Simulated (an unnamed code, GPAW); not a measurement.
## Cutoff, mesh and smearing for N/W(100)

Aim: the settings at which the work function of N/W(100) stops moving.

Main program and level: GPAW 26.7.0 and the unnamed code; unnamed-code plane waves; slab in vacuum with a dipole correction, relaxation; PAW set soft_1, in the first sound run; inputs show where later runs differ.

## 1. Starting point

The cell holds 6 atoms: 5 W and 1 N. Cell: a = 3.160 Å, b = 3.160 Å, c = 24.980 Å, α = 90.0°, β = 90.0°, γ = 90.0°. Vacuum lies along c.

## 2. Relaxing the atoms

The atoms are relaxed first, since the surface dipole, and with it the work function, follows the positions of the outer layers. The lowest 2 atoms are held at bulk positions and keep their forces.

The input, input.yaml:

```yaml
crystal:
  lattice:
    - [3.16, 0.0, 0.0]
    - [0.0, 3.16, 0.0]
    - [0.0, 0.0, 24.9803786792]
  atoms:
    - { symbol: W, position: [0.0, 0.0, 0.360282769] }
    - { symbol: W, position: [0.5, 0.5, 0.4235324106] }
    - { symbol: W, position: [0.0, 0.0, 0.4867820523] }
    - { symbol: W, position: [0.5, 0.5, 0.5500316939] }
    - { symbol: W, position: [0.0, 0.0, 0.6132813356] }
    - { symbol: "N", position: [0.5, 0.5, 0.639717231] }
kpoints:
  mp_grid: { grid: [10, 10, 1] }
hamiltonian:
  xc: pbe
  pseudopotentials: { kind: paw, paw: { folder: soft_1 } }
scf:
  occupations: { method: fermi_dirac, width: 0.1 }
efield:
  axis: 3
  dipole_correction: true
  ramp_width: 0.05
relax:
  f_tol: 0.02
  max_steps: 60
  constraints: [{ sites: [0, 1] }]
output:
  write_potential: true
  write_density: true
  volumetric_format: npy
```

Started as:

```sh
$ dft run input.yaml --threads 4 --pin off --max-ram 8192MiB --backend cpu --events-out ev --progress --plain --runs-dir out
```

Numbers of over 12 decimals in the logs are rounded to 6 here.

The log of the run:

```text
Engine: dft, x86_64-unknown-linux-gnu
Pseudopotentials: kind: paw
Pseudopotential: W, paw, valence charge 14, recommended cutoff 420 eV (normal), soft_1/W.paw
Pseudopotential: N, paw, valence charge 5, recommended cutoff 420 eV (normal), soft_1/N.paw
Functional definition: PBE
  parameter kappa = 0.804
  parameter beta = 0.066725
  exchange = pbe_x(kappa = kappa, mu = beta*pi^2/3)
  correlation = pbe_c(beta = beta)
Crystal: 6 atoms, lattice volume = 249.444 Å³
Basis set: ecut = 420 eV, 4915 PW (Γ), exchange–correlation on 48×48×360 points (8 copies of the dense FFT grid, shifted against one another)
Bands: 45, of which v1, the nominal top of the filled ones, is band 38 counted from 1 (37 counted from 0)
Symmetry: 8 space group operations
Space group: P4mm (ITA 99), of the structure as read, at distance tolerance 6.3e-5 Å
k-points: 21 of 100
Non-local potential: W, projectors of the file, l = 0: 3, l = 1: 2, l = 2: 2, l = 3: 1
Non-local potential: N, projectors of the file, l = 0: 2, l = 1: 2, l = 2: 1
PAW form: soft (Blöchl's): semilocal exchange-correlation on the pseudo side does not see the compensation charge
PAW one-centre angular grid: W, 590 points (default); XC on 64 Gauss nodes
PAW one-centre angular grid: N, 110 points (default); XC on 64 Gauss nodes
Initial density: superposition of atomic densities (neutral atoms: chi_scale 0, normalization atom)
Initial wavefunctions: pseudopotential atomic-orbital guess
Functional: x = pbe(κ = 0.804, μ = 0.219515), c = pbe(β = 0.066725)
SCF iter   1: F=—  HF=-52314.073553 eV  |F-HF|=—  |Δ(HF+E_count)|=         —  Δρ=5.98e-2  dr2=3.29e1  ethr=3.10e-3  p=-0.000 e·Å  D=-1.08e-7 V/Å  ΔV_dip=0.00 eV  dr2_dipole=2.34e-1  V_vac-E_F(+/−)=6.64/6.64 eV  ⟨swp⟩=9.4  Hψ=4693  notcnv=0
efield: sawtooth ramp at fractional position 0.9750 (placed from the atoms, in the widest stretch of the axis that holds none; the zero of the levels goes with the place), width 0.0500; the density the first Hamiltonian is built on has a dipole p = -0.000 e·Å; the dipole correction subtracts the counter field D = -1.08e-7 V/Å, which shifts the + side's vacuum level by +0.00 eV against the − side's; the planar-averaged density in the ramp window peaks in size at 1.3e-6 e/Å³
preconditioner: auto → LDOS  [metal: Δε(μ)=0.038 eV  Ē_g=6.116 eV  σ=0.100 eV  W_gap=0.10  n_scr=52 (ndim 8)  ℏωp=13.9 eV  f_vac=0.578  D(μ)=3.98/eV (n_scr^D=12)  β→1.0]
SCF iter   2: F=—  HF=-52312.362621 eV  |F-HF|=—  |Δ(HF+E_count)|=    1.71e0  Δρ=5.73e-2  dr2=2.15e1  ethr=3.10e-3  p=0.020 e·Å  D=1.47e-2 V/Å  ΔV_dip=-0.37 eV  dr2_dipole=9.09e-3  V_vac-E_F(+/−)=2.88/3.25 eV  ⟨swp⟩=4.7  Hψ=2714  notcnv=0
SCF iter   3: F=—  HF=-52309.947185 eV  |F-HF|=—  |Δ(HF+E_count)|=    2.42e0  Δρ=9.15e-3  dr2=7.32e-1  ethr=3.10e-3  p=0.003 e·Å  D=1.90e-3 V/Å  ΔV_dip=-0.05 eV  dr2_dipole=6.55e-4  V_vac-E_F(+/−)=4.72/4.77 eV  ⟨swp⟩=4.0  Hψ=2509  notcnv=0
SCF iter   4: F=—  HF=-52309.866880 eV  |F-HF|=—  |Δ(HF+E_count)|=   8.03e-2  Δρ=2.81e-3  dr2=5.67e-2  ethr=9.76e-4  p=-0.003 e·Å  D=-2.32e-3 V/Å  ΔV_dip=0.06 eV  dr2_dipole=4.56e-3  V_vac-E_F(+/−)=4.45/4.40 eV  ⟨swp⟩=2.5  Hψ=1412  notcnv=0
SCF iter   5: F=—  HF=-52309.866577 eV  |F-HF|=—  |Δ(HF+E_count)|=   3.03e-4  Δρ=9.49e-4  dr2=3.53e-3  ethr=7.56e-5  p=-0.005 e·Å  D=-3.64e-3 V/Å  ΔV_dip=0.09 eV  dr2_dipole=7.98e-5  V_vac-E_F(+/−)=4.37/4.27 eV  ⟨swp⟩=2.2  Hψ=1333  notcnv=0
SCF iter   6: F=—  HF=-52309.867340 eV  |F-HF|=—  |Δ(HF+E_count)|=   7.63e-4  Δρ=3.73e-4  dr2=7.99e-4  ethr=4.70e-6  p=-0.007 e·Å  D=-4.87e-3 V/Å  ΔV_dip=0.12 eV  dr2_dipole=2.52e-6  V_vac-E_F(+/−)=4.37/4.24 eV  ⟨swp⟩=3.3  Hψ=2008  notcnv=0
SCF iter   7: F=—  HF=-52309.867363 eV  |F-HF|=—  |Δ(HF+E_count)|=   2.28e-5  Δρ=1.17e-4  dr2=1.07e-4  ethr=1.06e-6  p=-0.007 e·Å  D=-5.36e-3 V/Å  ΔV_dip=0.13 eV  dr2_dipole=5.35e-6  V_vac-E_F(+/−)=4.36/4.22 eV  ⟨swp⟩=2.1  Hψ=1262  notcnv=0
SCF iter   8: F=—  HF=-52309.867400 eV  |F-HF|=—  |Δ(HF+E_count)|=   3.71e-5  Δρ=4.20e-5  dr2=1.36e-5  ethr=1.43e-7  p=-0.008 e·Å  D=-5.88e-3 V/Å  ΔV_dip=0.15 eV  dr2_dipole=4.07e-6  V_vac-E_F(+/−)=4.35/4.21 eV  ⟨swp⟩=2.5  Hψ=1318  notcnv=0
SCF iter   9: F=-52309.867406 eV  HF=-52309.867406 eV  |F-HF|=3.77e-7  |Δ(HF+E_count)|=   5.74e-6  Δρ=1.19e-5  dr2=6.71e-7  ethr=1.33e-8  p=-0.008 e·Å  D=-6.10e-3 V/Å  ΔV_dip=0.15 eV  dr2_dipole=4.43e-9  V_vac-E_F(+/−)=4.35/4.20 eV  ⟨swp⟩=13.9  Hψ=8956  notcnv=0
SCF 1 converged in 9 iterations: F = -52309.867406 eV  dr2 = 6.71e-7
  greatest PAW one-centre occupation: 0.999 electrons in one spin orbital (limit 2), on the W atom at site 1 (counted from 0), in its partial waves of l = 0
relax step   1: F+E_penalty+E_count = -52309.86740632 eV  Δ(F+E_penalty+E_count) = +0.000e0 eV  max|allowed force component| = 2.214e0 eV/Å  Δτ_max = 0.0000 Å  (9 SCF iters, dr2 threshold 1.00e-5 eV, accepted)
Initial density: handed on by an earlier stage of this run
Initial wavefunctions: those handed on with the density
iter 1 solved again at ethr=1.12e-3 eV; its pass at ethr=3.10e-3 eV (dr2=8.42e-1 eV) is discarded
SCF iter   1: F=—  HF=-52310.131976 eV  |F-HF|=—  |Δ(HF+E_count)|=         —  Δρ=1.15e-2  dr2=7.98e-1  ethr=1.12e-3  p=-0.008 e·Å  D=-6.10e-3 V/Å  ΔV_dip=0.15 eV  dr2_dipole=2.82e-1  V_vac-E_F(+/−)=4.34/4.19 eV  ⟨swp⟩=1.8  Hψ=3786  notcnv=0
efield: sawtooth ramp at fractional position 0.9750 (handed on by an earlier solve), width 0.0500; the density the first Hamiltonian is built on has a dipole p = -0.008 e·Å; the dipole correction subtracts the counter field D = -6.10e-3 V/Å, which shifts the + side's vacuum level by +0.15 eV against the − side's; the planar-averaged density in the ramp window peaks in size at 1.4e-6 e/Å³
preconditioner: auto → LDOS  [metal: Δε(μ)=0.003 eV  Ē_g=5.435 eV  σ=0.100 eV  W_gap=0.01  n_scr=52 (ndim 8)  ℏωp=13.9 eV  f_vac=0.580  D(μ)=5.34/eV (n_scr^D=14)  β→1.0]
SCF iter   2: F=—  HF=-52310.092000 eV  |F-HF|=—  |Δ(HF+E_count)|=   4.00e-2  Δρ=6.25e-3  dr2=2.94e-1  ethr=1.06e-3  p=0.011 e·Å  D=8.25e-3 V/Å  ΔV_dip=-0.21 eV  dr2_dipole=4.70e-2  V_vac-E_F(+/−)=4.00/4.21 eV  ⟨swp⟩=2.7  Hψ=1494  notcnv=0
SCF iter   3: F=—  HF=-52310.069087 eV  |F-HF|=—  |Δ(HF+E_count)|=   2.29e-2  Δρ=2.16e-3  dr2=2.04e-2  ethr=3.92e-4  p=0.013 e·Å  D=9.15e-3 V/Å  ΔV_dip=-0.23 eV  dr2_dipole=3.13e-3  V_vac-E_F(+/−)=3.97/4.20 eV  ⟨swp⟩=2.0  Hψ=1499  notcnv=0
SCF iter   4: F=—  HF=-52310.066000 eV  |F-HF|=—  |Δ(HF+E_count)|=   3.09e-3  Δρ=6.27e-4  dr2=2.78e-3  ethr=2.73e-5  p=0.018 e·Å  D=1.30e-2 V/Å  ΔV_dip=-0.32 eV  dr2_dipole=1.87e-4  V_vac-E_F(+/−)=3.87/4.20 eV  ⟨swp⟩=3.0  Hψ=1661  notcnv=0
[...]
efield: sawtooth ramp at fractional position 0.9750 (handed on by an earlier solve), width 0.0500; the density the first Hamiltonian is built on has a dipole p = 0.026 e·Å; the dipole correction subtracts the counter field D = 1.88e-2 V/Å, which shifts the + side's vacuum level by -0.47 eV against the − side's; the planar-averaged density in the ramp window peaks in size at 3.9e-7 e/Å³
preconditioner: auto → LDOS  [metal: Δε(μ)=0.022 eV  Ē_g=5.461 eV  σ=0.100 eV  W_gap=0.06  n_scr=52 (ndim 8)  ℏωp=13.9 eV  f_vac=0.582  D(μ)=5.99/eV (n_scr^D=36)  β→1.0]
SCF iter   2: F=—  HF=-52310.122751 eV  |F-HF|=—  |Δ(HF+E_count)|=   2.46e-2  Δρ=2.71e-3  dr2=5.09e-2  ethr=7.57e-4  p=0.031 e·Å  D=2.23e-2 V/Å  ΔV_dip=-0.56 eV  dr2_dipole=8.65e-4  V_vac-E_F(+/−)=3.64/4.20 eV  ⟨swp⟩=2.0  Hψ=1606  notcnv=0
SCF iter   3: F=—  HF=-52310.117899 eV  |F-HF|=—  |Δ(HF+E_count)|=   4.85e-3  Δρ=9.13e-4  dr2=1.02e-2  ethr=6.78e-5  p=0.031 e·Å  D=2.26e-2 V/Å  ΔV_dip=-0.56 eV  dr2_dipole=3.81e-4  V_vac-E_F(+/−)=3.63/4.20 eV  ⟨swp⟩=3.0  Hψ=1802  notcnv=0
SCF iter   4: F=—  HF=-52310.116397 eV  |F-HF|=—  |Δ(HF+E_count)|=   1.50e-3  Δρ=2.41e-4  dr2=5.25e-4  ethr=1.35e-5  p=0.033 e·Å  D=2.39e-2 V/Å  ΔV_dip=-0.60 eV  dr2_dipole=1.46e-7  V_vac-E_F(+/−)=3.60/4.19 eV  ⟨swp⟩=2.3  Hψ=1461  notcnv=0
SCF iter   5: F=—  HF=-52310.116339 eV  |F-HF|=—  |Δ(HF+E_count)|=   5.80e-5  Δρ=1.23e-4  dr2=2.25e-4  ethr=7.00e-7  p=0.035 e·Å  D=2.52e-2 V/Å  ΔV_dip=-0.63 eV  dr2_dipole=1.27e-5  V_vac-E_F(+/−)=3.56/4.19 eV  ⟨swp⟩=2.5  Hψ=1373  notcnv=0
SCF iter   6: F=-52310.116305 eV  HF=-52310.116320 eV  |F-HF|=1.46e-5  |Δ(HF+E_count)|=   1.92e-5  Δρ=5.29e-5  dr2=1.83e-5  ethr=1.33e-7  p=0.036 e·Å  D=2.64e-2 V/Å  ΔV_dip=-0.66 eV  dr2_dipole=1.66e-6  V_vac-E_F(+/−)=3.53/4.19 eV  ⟨swp⟩=12.8  Hψ=9696  notcnv=0
SCF 3 converged in 6 iterations: F = -52310.116305 eV  dr2 = 1.83e-5
relax step   3: F+E_penalty+E_count = -52310.11630532 eV  Δ(F+E_penalty+E_count) = -5.071e-2 eV  max|allowed force component| = 3.645e-1 eV/Å  Δτ_max = 0.0724 Å  (6 SCF iters, dr2 threshold 1.00e-4 eV, accepted)
[...]
relax step   4: F+E_penalty+E_count = -52310.12363580 eV  Δ(F+E_penalty+E_count) = -7.330e-3 eV  max|allowed force component| = 3.896e-2 eV/Å  Δτ_max = 0.0196 Å  (4 SCF iters, dr2 threshold 9.32e-6 eV, accepted)
SCF iter   1: F=—  HF=-52310.123652 eV  |F-HF|=—  |Δ(HF+E_count)|=         —  Δρ=2.22e-4  dr2=4.77e-4  ethr=6.82e-6  p=0.036 e·Å  D=2.60e-2 V/Å  ΔV_dip=-0.65 eV  dr2_dipole=1.37e-4  V_vac-E_F(+/−)=3.55/4.20 eV  ⟨swp⟩=2.0  Hψ=1410  notcnv=0
efield: sawtooth ramp at fractional position 0.9750 (handed on by an earlier solve), width 0.0500; the density the first Hamiltonian is built on has a dipole p = 0.036 e·Å; the dipole correction subtracts the counter field D = 2.60e-2 V/Å, which shifts the + side's vacuum level by -0.65 eV against the − side's; the planar-averaged density in the ramp window peaks in size at 8.8e-7 e/Å³
preconditioner: auto → LDOS  [metal: Δε(μ)=0.007 eV  Ē_g=5.451 eV  σ=0.100 eV  W_gap=0.02  n_scr=52 (ndim 8)  ℏωp=13.9 eV  f_vac=0.582  D(μ)=5.69/eV (n_scr^D=28)  β→1.0]
SCF iter   2: F=—  HF=-52310.123639 eV  |F-HF|=—  |Δ(HF+E_count)|=   1.28e-5  Δρ=9.29e-5  dr2=5.41e-5  ethr=6.35e-7  p=0.036 e·Å  D=2.58e-2 V/Å  ΔV_dip=-0.64 eV  dr2_dipole=2.17e-6  V_vac-E_F(+/−)=3.55/4.19 eV  ⟨swp⟩=2.0  Hψ=1335  notcnv=0
SCF iter   3: F=—  HF=-52310.123700 eV  |F-HF|=—  |Δ(HF+E_count)|=   6.12e-5  Δρ=3.29e-5  dr2=9.13e-6  ethr=7.22e-8  p=0.035 e·Å  D=2.57e-2 V/Å  ΔV_dip=-0.64 eV  dr2_dipole=8.35e-7  V_vac-E_F(+/−)=3.55/4.19 eV  ⟨swp⟩=3.3  Hψ=1890  notcnv=0
SCF iter   4: F=—  HF=-52310.123699 eV  |F-HF|=—  |Δ(HF+E_count)|=   8.80e-7  Δρ=6.08e-6  dr2=3.83e-7  ethr=1.22e-8  p=0.035 e·Å  D=2.57e-2 V/Å  ΔV_dip=-0.64 eV  dr2_dipole=6.31e-9  V_vac-E_F(+/−)=3.55/4.19 eV  ⟨swp⟩=2.3  Hψ=1299  notcnv=0
SCF iter   5: F=-52310.123699 eV  HF=-52310.123699 eV  |F-HF|=1.84e-8  |Δ(HF+E_count)|=   5.56e-8  Δρ=2.48e-6  dr2=5.86e-8  ethr=1.33e-10  p=0.035 e·Å  D=2.57e-2 V/Å  ΔV_dip=-0.64 eV  dr2_dipole=4.18e-9  V_vac-E_F(+/−)=3.55/4.19 eV  ⟨swp⟩=12.0  Hψ=7798  notcnv=0
SCF 5 converged in 5 iterations: F = -52310.123699 eV  dr2 = 5.86e-8
relax step   5: F+E_penalty+E_count = -52310.12369943 eV  Δ(F+E_penalty+E_count) = -6.364e-5 eV  max|allowed force component| = 4.454e-3 eV/Å  Δτ_max = 0.0024 Å  (5 SCF iters, accepted)
NSCF: frozen V_eff on 21 k-points
the band table was solved once a step of the walk had ended and its energy, with any forces and stress, was formed, with the checks that follow a solve (4396 applications of the Hamiltonian). They found nothing against the state; the energy, forces and stress were not computed again (output.eigenvalues in the input reference)
WARN: The output density's exchange-correlation potential varies sharply where the density is thin. Do not read a vacuum level from v_tot or v_xc, or from such a field of the output density. On a cell that repeats whose density bears no net charge and no dipole along the vacuum's axis use v_es (v_loc + v_h of the components); under efield.dipole_correction with no amplitude use v_es + v_field, which holds any externa [...]
SCF converged after 5 iterations
Free energy (F): -52310.123699 eV
Harris-Foulkes:  -52310.123699 eV  (|F-HF|=1.84e-8)
Internal energy: -52309.938791 eV  (E = F + TS)
E sigma→0 (E₀):  -52310.031245 eV
Entropy (-TS):   -0.184908 eV (-30.818 meV/atom)
Fermi energy:    5.003894 eV
Dipole field:    D = 0.025596 V/Å  (p = 0.035284 e·Å, saw-weighted, corrected)
Work function:   Φ+ = 3.5545 eV   Φ− = 4.1939 eV
Levels:          The Fermi level and band energies are counted from a zero that moves with the ramp; work functions are not
--- Per-component energies (eV) ---
  E_band       = -1665.158627
  E_kinetic    = 2222.758053
  E_local      = -96127.346806  (includes V_loc(G=0)·N_el)
  E_nonlocal   = -90.659577
  E_hartree    = 47190.814646
  E_xc         = -1390.016953
  E_vxc        = -1221.568908  (∫ρ·V_xc dr)
  E_paw        = -43015.609180  (= ΣΔE_a)
  E_vpaw       = -830.100586  (= ΣTr[D̂ρ^β])
  E_aug_tail   = 0.001606  (compensation charges beyond the density's cutoff)
  E_efield     = 0.000452  (sawtooth field / dipole correction)
  E_vefield    = 0.068377  (∫n·V_field dr)
  E_ewald      = 38900.118970
  E_smearing   = -0.184908  (= −TS)
  E_closure    = -0.000000  (closes the sum)
  Σ components = -52310.123699   (vs F -52310.123699, Δ=0.00e0)
--- Forces (eV/Å), atoms counted from 1 ---
  atom   1  W      0.00000000    -0.00000000     1.47091759
  atom   2  W     -0.00000000     0.00000000    -1.46943784
  atom   3  W      0.00000000    -0.00000000     0.00005536
  atom   4  W      0.00000000    -0.00000000     0.00236849
  atom   5  W      0.00000000    -0.00000000     0.00047035
  atom   6  N     -0.00000000    -0.00000000    -0.00445420
  max |Σ_I F_I| component: 8.02e-5 eV/Å
--- Band table (eV; the first three rows and the last of 21) ---
  k-point 0: bands = [... 34 lower, 4.0659, 4.0990, 4.1530, 4.7050, 4.9079, 5.0033, 5.0033, 5.0960, ... 3 higher]
  k-point 1: bands = [... 34 lower, 3.7764, 4.2925, 4.4187, 4.7511, 4.7676, 5.0420, 5.3643, 5.4704, ... 3 higher]
  k-point 2: bands = [... 34 lower, 3.6550, 4.1054, 4.2391, 4.8498, 4.9796, 5.4260, 5.4556, 5.8871, ... 3 higher]
  k-point 20: bands = [... 34 lower, 4.1450, 4.1450, 5.8664, 6.8461, 6.9558, 7.1042, 7.1204, 7.1204, ... 3 higher]
--- Relaxed structure (5 steps of the walk, 5 accepted, 0 SCFs on fresh bases) ---
  F+E_penalty+E_count = -52310.12369943 eV   max|allowed force component| = 4.454e-3 eV/Å
  atoms:
    - { symbol: W, position: [0.0, 0.0, 0.360283] }
    - { symbol: W, position: [0.500000, 0.500000, 0.4235324106] }
    - { symbol: W, position: [1.7573407120392487e-18, 0, 0.487926] }
    - { symbol: W, position: [0.500000, 0.500000, 0.550847] }
    - { symbol: W, position: [1.2835766910743223e-17, 0, 0.621639] }
    - { symbol: N, position: [0.500000, 0.500000, 0.635060] }
```

Wall time 17 s (4 threads of Intel Xeon Platinum 8375C at 2.90GHz (Ice Lake), shared host); peak memory 0.73 GiB; 67 s of CPU time.

This run has no spin polarisation although its electron count is odd.

Relaxation path:

```
step  energy less that of the first step (eV)  largest force component (eV/Å)
   1                                   0.0000                          2.2144
   2                                  -0.1982                          1.3760
   3                                  -0.2489                          0.3645
   4                                  -0.2562                          0.0390
   5                                  -0.2563                          0.0045
```

Forces are held to the 8 operations that the run works with; a distortion that breaks them can't arise in this run.

The atoms that moved most (Å):

```
atom     dx     dy      dz  length
  W5  0.000  0.000   0.209   0.209
  N6  0.000  0.000  -0.116   0.116
  W3  0.000  0.000   0.029   0.029
  W4  0.000  0.000   0.020   0.020
```

Final coordinates:

```xyz
6
Lattice="3.1600 0.0000 0.0000 0.0000 3.1600 0.0000 0.0000 0.0000 24.9804" Properties=species:S:1:pos:R:3
W     0.0000    0.0000    9.0000
W     1.5800    1.5800   10.5800
W     0.0000    0.0000   12.1886
W     1.5800    1.5800   13.7604
W     0.0000    0.0000   15.5288
N     1.5800    1.5800   15.8640
```

This step gave:

```
free energy             : -52310.1237 eV
smearing term TS        : 0.1849 eV
symmetry operations     : 8
upper work function     : 3.555 eV
lower work function     : 4.194 eV
dipole along the normal : 0.03528 e·Å
dipole field            : 0.02560 V/Å
vacuum level above      : 8.558 eV
vacuum level below      : 9.198 eV
```

The electrostatic potential energy of an electron (with the applied field's), less the Fermi level, planar mean oscillates, so the rows of the table below give means over windows of 1.53 Å about each position, cut where the curve ends. Its maxima inside the range that stand out by 2 % of the span (Å: eV): 9.9: -9.13, 11.4: -9.14, 12.9: -9.83, 14.6: -7.10. Its minima: 9.0: -12.3, 10.5: -12.8, 12.2: -12.9, 13.7: -13.0, 15.7: -19.8.

Electrostatic potential energy of an electron (with the applied field's), less the Fermi level, planar mean against z; means over each step:

```
z (Å)  electrostatic potential energy of an electron (with the applied field's), less the Fermi level, planar mean (eV)
 0.77                                                                                                              4.13
 2.29                                                                                                              4.19
 3.82                                                                                                              4.19
 5.35                                                                                                              4.17
 6.88                                                                                                              3.56
 8.41                                                                                                             -6.19
 9.95                                                                                                             -11.0
11.47                                                                                                             -11.1
13.00                                                                                                             -11.5
14.53                                                                                                             -10.4
16.06                                                                                                             -11.7
17.59                                                                                                              2.96
19.12                                                                                                              3.54
20.65                                                                                                              3.55
22.18                                                                                                              3.55
23.71                                                                                                              3.56
```

The valence density, planar mean oscillates, so the rows of the table below give means over windows of 1.6 Å about each position, cut where the curve ends. Its maxima inside the range that stand out by 2 % of the span (Å: e/Å³): 9.0: 1.11, 10.5: 1.13, 12.2: 1.14, 13.7: 1.12, 15.7: 1.46. Its minima: 9.9: 0.591, 11.4: 0.541, 13.0: 0.591, 14.6: 0.459.

The valence density, planar mean by z; means over each step:

```
z (Å)  valence density, planar mean (e/Å³)
 4.00                               3.1e-5
 5.60                              0.00106
 7.20                               0.0357
 8.80                                0.766
10.40                                0.881
12.00                                0.878
13.60                                0.871
15.20                                0.979
16.80                                0.280
18.40                              0.00268
20.00                               6.4e-5
```

The relaxation lowered the energy of the cell by 0.256 eV.

(Continued in part 2 of 3.)

[Logs are printed without paths, hosts, clocks, repeated set-up lines and the standing remarks that a program may print on its own settings, such as how far it seeks lower states.]

[Hosts, paths, dates, database ids (printed as entryN), source tags and the programs' standing remarks are cut or masked in the printed files.]
